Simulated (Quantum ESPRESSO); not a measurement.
# 1T-PtSSe, 1 layer, stepped through biaxial strain, part 6 of 7

Aim: how the results for 1T-PtSSe, 1 layer change with biaxial strain.

Quantum ESPRESSO 7.5; plane-wave DFT, PBE, GBRV ultrasoft pseudopotentials.

So far. Step 6 (Bands along a path, -4 %): Along this path the valence top lies between Γ and M and the conduction bottom between K and Γ. Step 7 (Relaxing the ions, -3 %): The relaxation lowers the energy by 18 meV an atom.

## Step 9: Relaxation with pw.x, 3 %

File m7.relax.in:

```
&control
  prefix = 'm7.relax'
  outdir = './out'
  pseudo_dir = './pseudo'
  nstep = 40
  forc_conv_thr = 0.0003
  calculation = 'relax'
  tstress = .true.
/
&system
  ibrav = 0
  nat = 3
  ntyp = 3
  ecutwfc = 50
  ecutrho = 250
  occupations = 'smearing'
  smearing = 'fd'
  degauss = 0.002
/
&electrons
  conv_thr = 1e-09
  mixing_beta = 0.4
  electron_maxstep = 120
  mixing_mode = 'plain'
/
&ions
/
ATOMIC_SPECIES
  Se  78.9710  se_pbe_v1.uspp.F.UPF
  Pt  195.0840  pt_pbe_v1.4.uspp.F.UPF
  S   32.0600  s_pbe_v1.4.uspp.F.UPF
CELL_PARAMETERS angstrom
  3.76774308176000 0.00000000000000 0.00000000000000
  -1.88387154088000 3.26296122354000 0.00000000000000
  0.00000000000000 0.00000000000000 17.12240764700000
ATOMIC_POSITIONS crystal
  Se  0.666666666700 0.333333333300 0.427764285100
  Pt  0.000000000000 0.000000000000 0.505791192200
  S   0.333333333300 0.666666666700 0.576184778600
K_POINTS automatic
  12 12 1 0 0 0
```

Run with:

```bash
$ OMP_NUM_THREADS=1 mpirun -n 8 pw.x -nk 8 -in m7.relax.in > m7.relax.out
```

What it wrote:

```text
[banner, memory and clock lines left out]
Program PWSCF v.7.5 starts
[...]
Message from routine setup:
[...]
number of electrons       =        28.00
     number of Kohn-Sham states=           18
     kinetic-energy cutoff     =      50.0000  Ry
     charge density cutoff     =     250.0000  Ry
[...]
number of k points=    19  Fermi-Dirac smearing, width (Ry)=  0.0020
[...]
Dense  grid:    94621 G-vectors     FFT dimensions: (  36,  36, 180)
[...]
negative rho (up, down):  1.848E-01 0.000E+00
     Starting wfcs are   20 randomized atomic wfcs
[...]
negative rho (up, down):  1.734E-01 0.000E+00
[...]
estimated scf accuracy    <       2.24243298 Ry
[...]
negative rho (up, down):  1.755E-01 0.000E+00
[...]
estimated scf accuracy    <       1.67629422 Ry
[...]
negative rho (up, down):  1.735E-01 0.000E+00
[...]
estimated scf accuracy    <       0.02687409 Ry
[...]
negative rho (up, down):  1.730E-01 0.000E+00
[...]
estimated scf accuracy    <       0.03142911 Ry
[...]
negative rho (up, down):  1.726E-01 0.000E+00
[...]
estimated scf accuracy    <       0.01201645 Ry
[...]
negative rho (up, down):  1.725E-01 0.000E+00
[...]
estimated scf accuracy    <       0.00421889 Ry
[...]
negative rho (up, down):  1.725E-01 0.000E+00
[...]
estimated scf accuracy    <       0.00008640 Ry
[...]
negative rho (up, down):  1.725E-01 0.000E+00
[...]
estimated scf accuracy    <       0.00000677 Ry
[...]
negative rho (up, down):  1.726E-01 0.000E+00
[...]
estimated scf accuracy    <       0.00000085 Ry
[...]
negative rho (up, down):  1.726E-01 0.000E+00
[...]
estimated scf accuracy    <       0.00000015 Ry
[...]
negative rho (up, down):  1.726E-01 0.000E+00
[...]
estimated scf accuracy    <          6.9E-09 Ry
[...]
negative rho (up, down):  1.726E-01 0.000E+00
[...]
estimated scf accuracy    <          1.9E-09 Ry
[...]
negative rho (up, down):  1.726E-01 0.000E+00
[...]
the Fermi energy is    -0.9680 ev
!    total energy              =    -278.46945397 Ry
     estimated scf accuracy    <          1.1E-10 Ry
     smearing contrib. (-TS)   =      -0.00000000 Ry
     internal energy E=F+TS    =    -278.46945397 Ry
[...]
one-electron contribution =    -842.91464977 Ry
     hartree contribution      =     424.88601486 Ry
     xc contribution           =     -94.81890273 Ry
     ewald contribution        =     234.37808366 Ry
     convergence has been achieved in  13 iterations
     negative rho (up, down):  1.726E-01 0.000E+00
[...]
Total force =     0.034650     Total SCF correction =     0.000046
[...]
negative rho (up, down):  1.726E-01 0.000E+00
[...]
negative rho (up, down):  1.727E-01 0.000E+00
[...]
negative rho (up, down):  1.726E-01 0.000E+00
[...]
estimated scf accuracy    <       0.00002643 Ry
[...]
negative rho (up, down):  1.726E-01 0.000E+00
[...]
estimated scf accuracy    <       0.00002953 Ry
[...]
negative rho (up, down):  1.726E-01 0.000E+00
[...]
estimated scf accuracy    <       0.00001350 Ry
[...]
negative rho (up, down):  1.726E-01 0.000E+00
[...]
estimated scf accuracy    <       0.00000422 Ry
[...]
negative rho (up, down):  1.726E-01 0.000E+00
[...]
estimated scf accuracy    <       0.00000013 Ry
[...]
negative rho (up, down):  1.726E-01 0.000E+00
[...]
estimated scf accuracy    <       0.00000002 Ry
[...]
negative rho (up, down):  1.726E-01 0.000E+00
[...]
estimated scf accuracy    <          1.6E-09 Ry
[...]
negative rho (up, down):  1.726E-01 0.000E+00
[...]
the Fermi energy is    -0.9524 ev
!    total energy              =    -278.47052734 Ry
     estimated scf accuracy    <          8.4E-11 Ry
     smearing contrib. (-TS)   =      -0.00000000 Ry
     internal energy E=F+TS    =    -278.47052734 Ry
[...]
one-electron contribution =    -845.26947055 Ry
     hartree contribution      =     426.04769094 Ry
     xc contribution           =     -94.83363222 Ry
     ewald contribution        =     235.58488449 Ry
     convergence has been achieved in   8 iterations
     negative rho (up, down):  1.726E-01 0.000E+00
[...]
Total force =     0.027313     Total SCF correction =     0.000025
[...]
negative rho (up, down):  1.726E-01 0.000E+00
[...]
negative rho (up, down):  1.726E-01 0.000E+00
[...]
negative rho (up, down):  1.726E-01 0.000E+00
[...]
estimated scf accuracy    <       0.00002943 Ry
[...]
negative rho (up, down):  1.726E-01 0.000E+00
[...]
estimated scf accuracy    <       0.00001911 Ry
[...]
negative rho (up, down):  1.726E-01 0.000E+00
[...]
estimated scf accuracy    <       0.00001219 Ry
[...]
negative rho (up, down):  1.726E-01 0.000E+00
[...]
estimated scf accuracy    <       0.00000767 Ry
[...]
negative rho (up, down):  1.726E-01 0.000E+00
[...]
estimated scf accuracy    <       0.00000014 Ry
[...]
negative rho (up, down):  1.726E-01 0.000E+00
[...]
estimated scf accuracy    <       0.00000003 Ry
[...]
negative rho (up, down):  1.726E-01 0.000E+00
[...]
estimated scf accuracy    <          1.9E-09 Ry
[...]
negative rho (up, down):  1.726E-01 0.000E+00
[...]
estimated scf accuracy    <          1.7E-10 Ry
[...]
negative rho (up, down):  1.726E-01 0.000E+00
[...]
the Fermi energy is    -0.9337 ev
!    total energy              =    -278.47143033 Ry
     estimated scf accuracy    <          3.5E-11 Ry
     smearing contrib. (-TS)   =      -0.00000000 Ry
     internal energy E=F+TS    =    -278.47143033 Ry
[...]
one-electron contribution =    -847.92768061 Ry
     hartree contribution      =     427.35893470 Ry
     xc contribution           =     -94.85041125 Ry
     ewald contribution        =     236.94772683 Ry
     convergence has been achieved in   9 iterations
     negative rho (up, down):  1.726E-01 0.000E+00
[...]
Total force =     0.019028     Total SCF correction =     0.000025
[...]
negative rho (up, down):  1.726E-01 0.000E+00
[...]
negative rho (up, down):  1.726E-01 0.000E+00
[...]
negative rho (up, down):  1.725E-01 0.000E+00
[...]
estimated scf accuracy    <       0.00006479 Ry
[...]
negative rho (up, down):  1.725E-01 0.000E+00
[...]
estimated scf accuracy    <       0.00003014 Ry
[...]
negative rho (up, down):  1.725E-01 0.000E+00
[...]
estimated scf accuracy    <       0.00001088 Ry
[...]
negative rho (up, down):  1.725E-01 0.000E+00
[...]
estimated scf accuracy    <       0.00001385 Ry
[...]
negative rho (up, down):  1.725E-01 0.000E+00
[...]
estimated scf accuracy    <       0.00000039 Ry
[...]
negative rho (up, down):  1.725E-01 0.000E+00
[...]
estimated scf accuracy    <       0.00000004 Ry
[...]
negative rho (up, down):  1.725E-01 0.000E+00
[...]
estimated scf accuracy    <          3.0E-09 Ry
[...]
negative rho (up, down):  1.725E-01 0.000E+00
[...]
estimated scf accuracy    <          2.3E-10 Ry
[...]
negative rho (up, down):  1.725E-01 0.000E+00
[...]
the Fermi energy is    -0.9045 ev
!    total energy              =    -278.47218230 Ry
     estimated scf accuracy    <          1.9E-11 Ry
     smearing contrib. (-TS)   =      -0.00000000 Ry
     internal energy E=F+TS    =    -278.47218230 Ry
[...]
one-electron contribution =    -852.00102532 Ry
     hartree contribution      =     429.36798505 Ry
     xc contribution           =     -94.87649018 Ry
     ewald contribution        =     239.03734815 Ry
     convergence has been achieved in   9 iterations
     negative rho (up, down):  1.725E-01 0.000E+00
[...]
Total force =     0.006367     Total SCF correction =     0.000023
[...]
negative rho (up, down):  1.725E-01 0.000E+00
[...]
negative rho (up, down):  1.725E-01 0.000E+00
[...]
negative rho (up, down):  1.725E-01 0.000E+00
[...]
estimated scf accuracy    <       0.00001572 Ry
[...]
negative rho (up, down):  1.725E-01 0.000E+00
[...]
estimated scf accuracy    <       0.00001072 Ry
[...]
negative rho (up, down):  1.725E-01 0.000E+00
[...]
estimated scf accuracy    <       0.00000632 Ry
[...]
negative rho (up, down):  1.725E-01 0.000E+00
[...]
estimated scf accuracy    <       0.00000278 Ry
[...]
negative rho (up, down):  1.725E-01 0.000E+00
[...]
estimated scf accuracy    <       0.00000008 Ry
[...]
negative rho (up, down):  1.725E-01 0.000E+00
[...]
estimated scf accuracy    <       0.00000001 Ry
[...]
negative rho (up, down):  1.725E-01 0.000E+00
[...]
estimated scf accuracy    <          1.0E-09 Ry
[...]
negative rho (up, down):  1.725E-01 0.000E+00
[...]
estimated scf accuracy    <          1.0E-10 Ry
[...]
negative rho (up, down):  1.725E-01 0.000E+00
[...]
the Fermi energy is    -0.8899 ev
!    total energy              =    -278.47227083 Ry
     estimated scf accuracy    <          1.5E-11 Ry
     smearing contrib. (-TS)   =      -0.00000000 Ry
     internal energy E=F+TS    =    -278.47227083 Ry
[...]
one-electron contribution =    -853.92714577 Ry
     hartree contribution      =     430.31805209 Ry
     xc contribution           =     -94.88891464 Ry
     ewald contribution        =     240.02573748 Ry
     convergence has been achieved in   9 iterations
     negative rho (up, down):  1.725E-01 0.000E+00
[...]
Total force =     0.001455     Total SCF correction =     0.000017
[...]
negative rho (up, down):  1.725E-01 0.000E+00
[...]
negative rho (up, down):  1.725E-01 0.000E+00
[...]
negative rho (up, down):  1.725E-01 0.000E+00
[...]
estimated scf accuracy    <       0.00000067 Ry
[...]
negative rho (up, down):  1.725E-01 0.000E+00
[...]
estimated scf accuracy    <       0.00000258 Ry
[...]
negative rho (up, down):  1.725E-01 0.000E+00
[...]
estimated scf accuracy    <       0.00000005 Ry
[...]
negative rho (up, down):  1.725E-01 0.000E+00
[...]
estimated scf accuracy    <          5.9E-09 Ry
[...]
negative rho (up, down):  1.725E-01 0.000E+00
[...]
estimated scf accuracy    <          1.8E-09 Ry
[...]
negative rho (up, down):  1.725E-01 0.000E+00
[...]
estimated scf accuracy    <          1.3E-10 Ry
[...]
negative rho (up, down):  1.725E-01 0.000E+00
[...]
estimated scf accuracy    <          1.1E-11 Ry
[...]
negative rho (up, down):  1.725E-01 0.000E+00
[...]
the Fermi energy is    -0.8890 ev
!    total energy              =    -278.47227240 Ry
     estimated scf accuracy    <          2.5E-12 Ry
     smearing contrib. (-TS)   =      -0.00000000 Ry
     internal energy E=F+TS    =    -278.47227240 Ry
[...]
one-electron contribution =    -853.92492492 Ry
     hartree contribution      =     430.31702636 Ry
     xc contribution           =     -94.88883972 Ry
     ewald contribution        =     240.02446588 Ry
     convergence has been achieved in   8 iterations
     negative rho (up, down):  1.725E-01 0.000E+00
[...]
Total force =     0.000729     Total SCF correction =     0.000009
[...]
negative rho (up, down):  1.725E-01 0.000E+00
[...]
negative rho (up, down):  1.725E-01 0.000E+00
[...]
negative rho (up, down):  1.725E-01 0.000E+00
[...]
estimated scf accuracy    <       0.00000068 Ry
[...]
negative rho (up, down):  1.725E-01 0.000E+00
[...]
estimated scf accuracy    <       0.00000263 Ry
[...]
negative rho (up, down):  1.725E-01 0.000E+00
[...]
estimated scf accuracy    <       0.00000005 Ry
[...]
negative rho (up, down):  1.725E-01 0.000E+00
[...]
estimated scf accuracy    <          5.6E-09 Ry
[...]
negative rho (up, down):  1.725E-01 0.000E+00
[...]
estimated scf accuracy    <          1.0E-09 Ry
[...]
negative rho (up, down):  1.725E-01 0.000E+00
[...]
estimated scf accuracy    <          1.2E-10 Ry
[...]
negative rho (up, down):  1.725E-01 0.000E+00
[...]
estimated scf accuracy    <          1.1E-11 Ry
[...]
negative rho (up, down):  1.725E-01 0.000E+00
[...]
the Fermi energy is    -0.8881 ev
!    total energy              =    -278.47227293 Ry
     estimated scf accuracy    <          2.2E-12 Ry
     smearing contrib. (-TS)   =      -0.00000000 Ry
     internal energy E=F+TS    =    -278.47227293 Ry
[...]
one-electron contribution =    -853.92170812 Ry
     hartree contribution      =     430.31552797 Ry
     xc contribution           =     -94.88876015 Ry
     ewald contribution        =     240.02266736 Ry
     convergence has been achieved in   8 iterations
     negative rho (up, down):  1.725E-01 0.000E+00
[...]
Total force =     0.000002     Total SCF correction =     0.000008
[...]
negative rho (up, down):  1.725E-01 0.000E+00
[...]
```

Elapsed: 92 s, on 8 MPI ranks of Arm Neoverse V1, shared host; peak memory 1.1 GiB; 12 min of CPU time.

Relaxation path:

```csv
step,energy less that of the first step (eV),largest force (eV/Å)
1,0.0000,0.6809
2,-0.0146,0.5246
3,-0.0269,0.3535
4,-0.0371,0.1286
5,-0.0383,0.0305
6,-0.0383,0.0153
7,-0.0384,0.0000
```

The atoms that moved most (Å):

```csv
atom,dx,dy,dz,length
Se1,0.000,0.000,0.062,0.062
S3,0.000,0.000,-0.058,0.058
```

The relaxed structure:

```xyz
3
Lattice="3.7677 0.0000 0.0000 -1.8839 3.2630 0.0000 0.0000 0.0000 17.1224" Properties=species:S:1:pos:R:3
Se    1.8839    1.0877    7.3867
Pt    0.0000    0.0000    8.6561
S     0.0000    2.1753    9.8075
```

The relaxation lowers the energy by 13 meV an atom.

This step gave:

* free energy: -3788.8083 eV
* Fermi energy: -0.8881 eV

## Step 10: SCF with pw.x, 3 %

File m7.scf.in:

```
&control
  prefix = 'm7.scf'
  outdir = './out'
  pseudo_dir = './pseudo'
  calculation = 'scf'
  tprnfor = .true.
  tefield = .true.
  dipfield = .true.
/
&system
  ibrav = 0
  nat = 3
  ntyp = 3
  ecutwfc = 40
  ecutrho = 200
  occupations = 'smearing'
  smearing = 'fd'
  degauss = 0.002
  edir = 3
  emaxpos = 0.97
  eopreg = 0.04
  eamp = 0.0
  nbnd = 18
/
&electrons
  conv_thr = 1e-09
  mixing_beta = 0.4
  electron_maxstep = 120
  mixing_mode = 'plain'
/
ATOMIC_SPECIES
  Se  78.9710  se_pbe_v1.uspp.F.UPF
  Pt  195.0840  pt_pbe_v1.4.uspp.F.UPF
  S   32.0600  s_pbe_v1.4.uspp.F.UPF
CELL_PARAMETERS angstrom
  3.76774308176000 0.00000000000000 0.00000000000000
  -1.88387154088000 3.26296122354000 0.00000000000000
  0.00000000000000 0.00000000000000 17.12240764700000
ATOMIC_POSITIONS crystal
  Se  0.666666666700 0.333333333300 0.431405929500
  Pt  0.000000000000 0.000000000000 0.505544016100
  S   0.333333333300 0.666666666700 0.572790310300
K_POINTS automatic
  12 12 1 0 0 0
```

Run with:

```bash
$ OMP_NUM_THREADS=1 mpirun -n 8 pw.x -nk 8 -in m7.scf.in > m7.scf.out
```

What it wrote:

```text
[banner, memory and clock lines left out]
Program PWSCF v.7.5 starts
[...]
number of electrons       =        28.00
     number of Kohn-Sham states=           18
     kinetic-energy cutoff     =      40.0000  Ry
     charge density cutoff     =     200.0000  Ry
[...]
number of k points=    74  Fermi-Dirac smearing, width (Ry)=  0.0020
[...]
Dense  grid:    67675 G-vectors     FFT dimensions: (  36,  36, 150)
[...]
negative rho (up, down):  1.856E-01 0.000E+00
[...]
Starting wfcs are   20 randomized atomic wfcs
[...]
negative rho (up, down):  1.741E-01 0.000E+00
[...]
estimated scf accuracy    <       2.21876346 Ry
[...]
negative rho (up, down):  1.763E-01 0.000E+00
[...]
estimated scf accuracy    <       1.49808262 Ry
[...]
negative rho (up, down):  1.747E-01 0.000E+00
[...]
estimated scf accuracy    <       0.02846745 Ry
[...]
negative rho (up, down):  1.743E-01 0.000E+00
[...]
estimated scf accuracy    <       0.09573855 Ry
[...]
negative rho (up, down):  1.740E-01 0.000E+00
[...]
estimated scf accuracy    <       0.00856024 Ry
[...]
negative rho (up, down):  1.740E-01 0.000E+00
[...]
estimated scf accuracy    <       0.00353976 Ry
[...]
negative rho (up, down):  1.740E-01 0.000E+00
[...]
estimated scf accuracy    <       0.00027506 Ry
[...]
negative rho (up, down):  1.740E-01 0.000E+00
[...]
estimated scf accuracy    <       0.00000263 Ry
[...]
negative rho (up, down):  1.741E-01 0.000E+00
[...]
estimated scf accuracy    <       0.00000072 Ry
[...]
negative rho (up, down):  1.741E-01 0.000E+00
[...]
estimated scf accuracy    <       0.00000017 Ry
[...]
negative rho (up, down):  1.741E-01 0.000E+00
[...]
Total length         31.0624 bohr
[...]
estimated scf accuracy    <       0.00000007 Ry
[...]
negative rho (up, down):  1.741E-01 0.000E+00
[...]
Computed dipole along edir(3) :
        Dipole               -0.0931 Ry au,         -0.2368 Debye
        Dipole field         -0.0008 Ry au,
        Potential amp.        0.0512 Ry
        Total length         31.0624 bohr
[...]
the Fermi energy is    -0.9130 ev
!    total energy              =    -278.47064835 Ry
     estimated scf accuracy    <          8.6E-10 Ry
     smearing contrib. (-TS)   =      -0.00000000 Ry
     internal energy E=F+TS    =    -278.47064835 Ry
[...]
one-electron contribution =    -853.90535588 Ry
     hartree contribution      =     430.30242418 Ry
     xc contribution           =     -94.89046071 Ry
     ewald contribution        =     240.02266731 Ry
     electric field correction =       0.00007675 Ry
     convergence has been achieved in  12 iterations
     negative rho (up, down):  1.741E-01 0.000E+00
[...]
Total force =     0.000011     Total SCF correction =     0.000071
[...]
```

It took 31 s on 8 MPI ranks; peak memory 0.95 GiB; 4.1 min of CPU time.

Read from the output:

```
free energy                          : -3788.7862 eV
Fermi energy                         : -0.913 eV
dipole along the normal              : -0.04930 e·Å
valence top, on the run's zero       : -1.534 eV
conduction bottom, on the run's zero : -0.2117 eV
gap by band count                    : 1.322 eV
```

(Part 6 of 7 ends here.)

[Logs are printed without paths, hosts, clocks, repeated set-up lines and the standing remarks that a program may print on its own settings, such as how far it seeks lower states.]

[Hosts, paths, dates, database ids (printed as entryN), source tags and the programs' standing remarks are cut or masked in the printed files.]

[Maps of the electrostatic potential energy from the unnamed code leave out the sawtooth potential of an applied field or a dipole correction, so their vacuum need not be flat; planar profiles and work functions include it.]
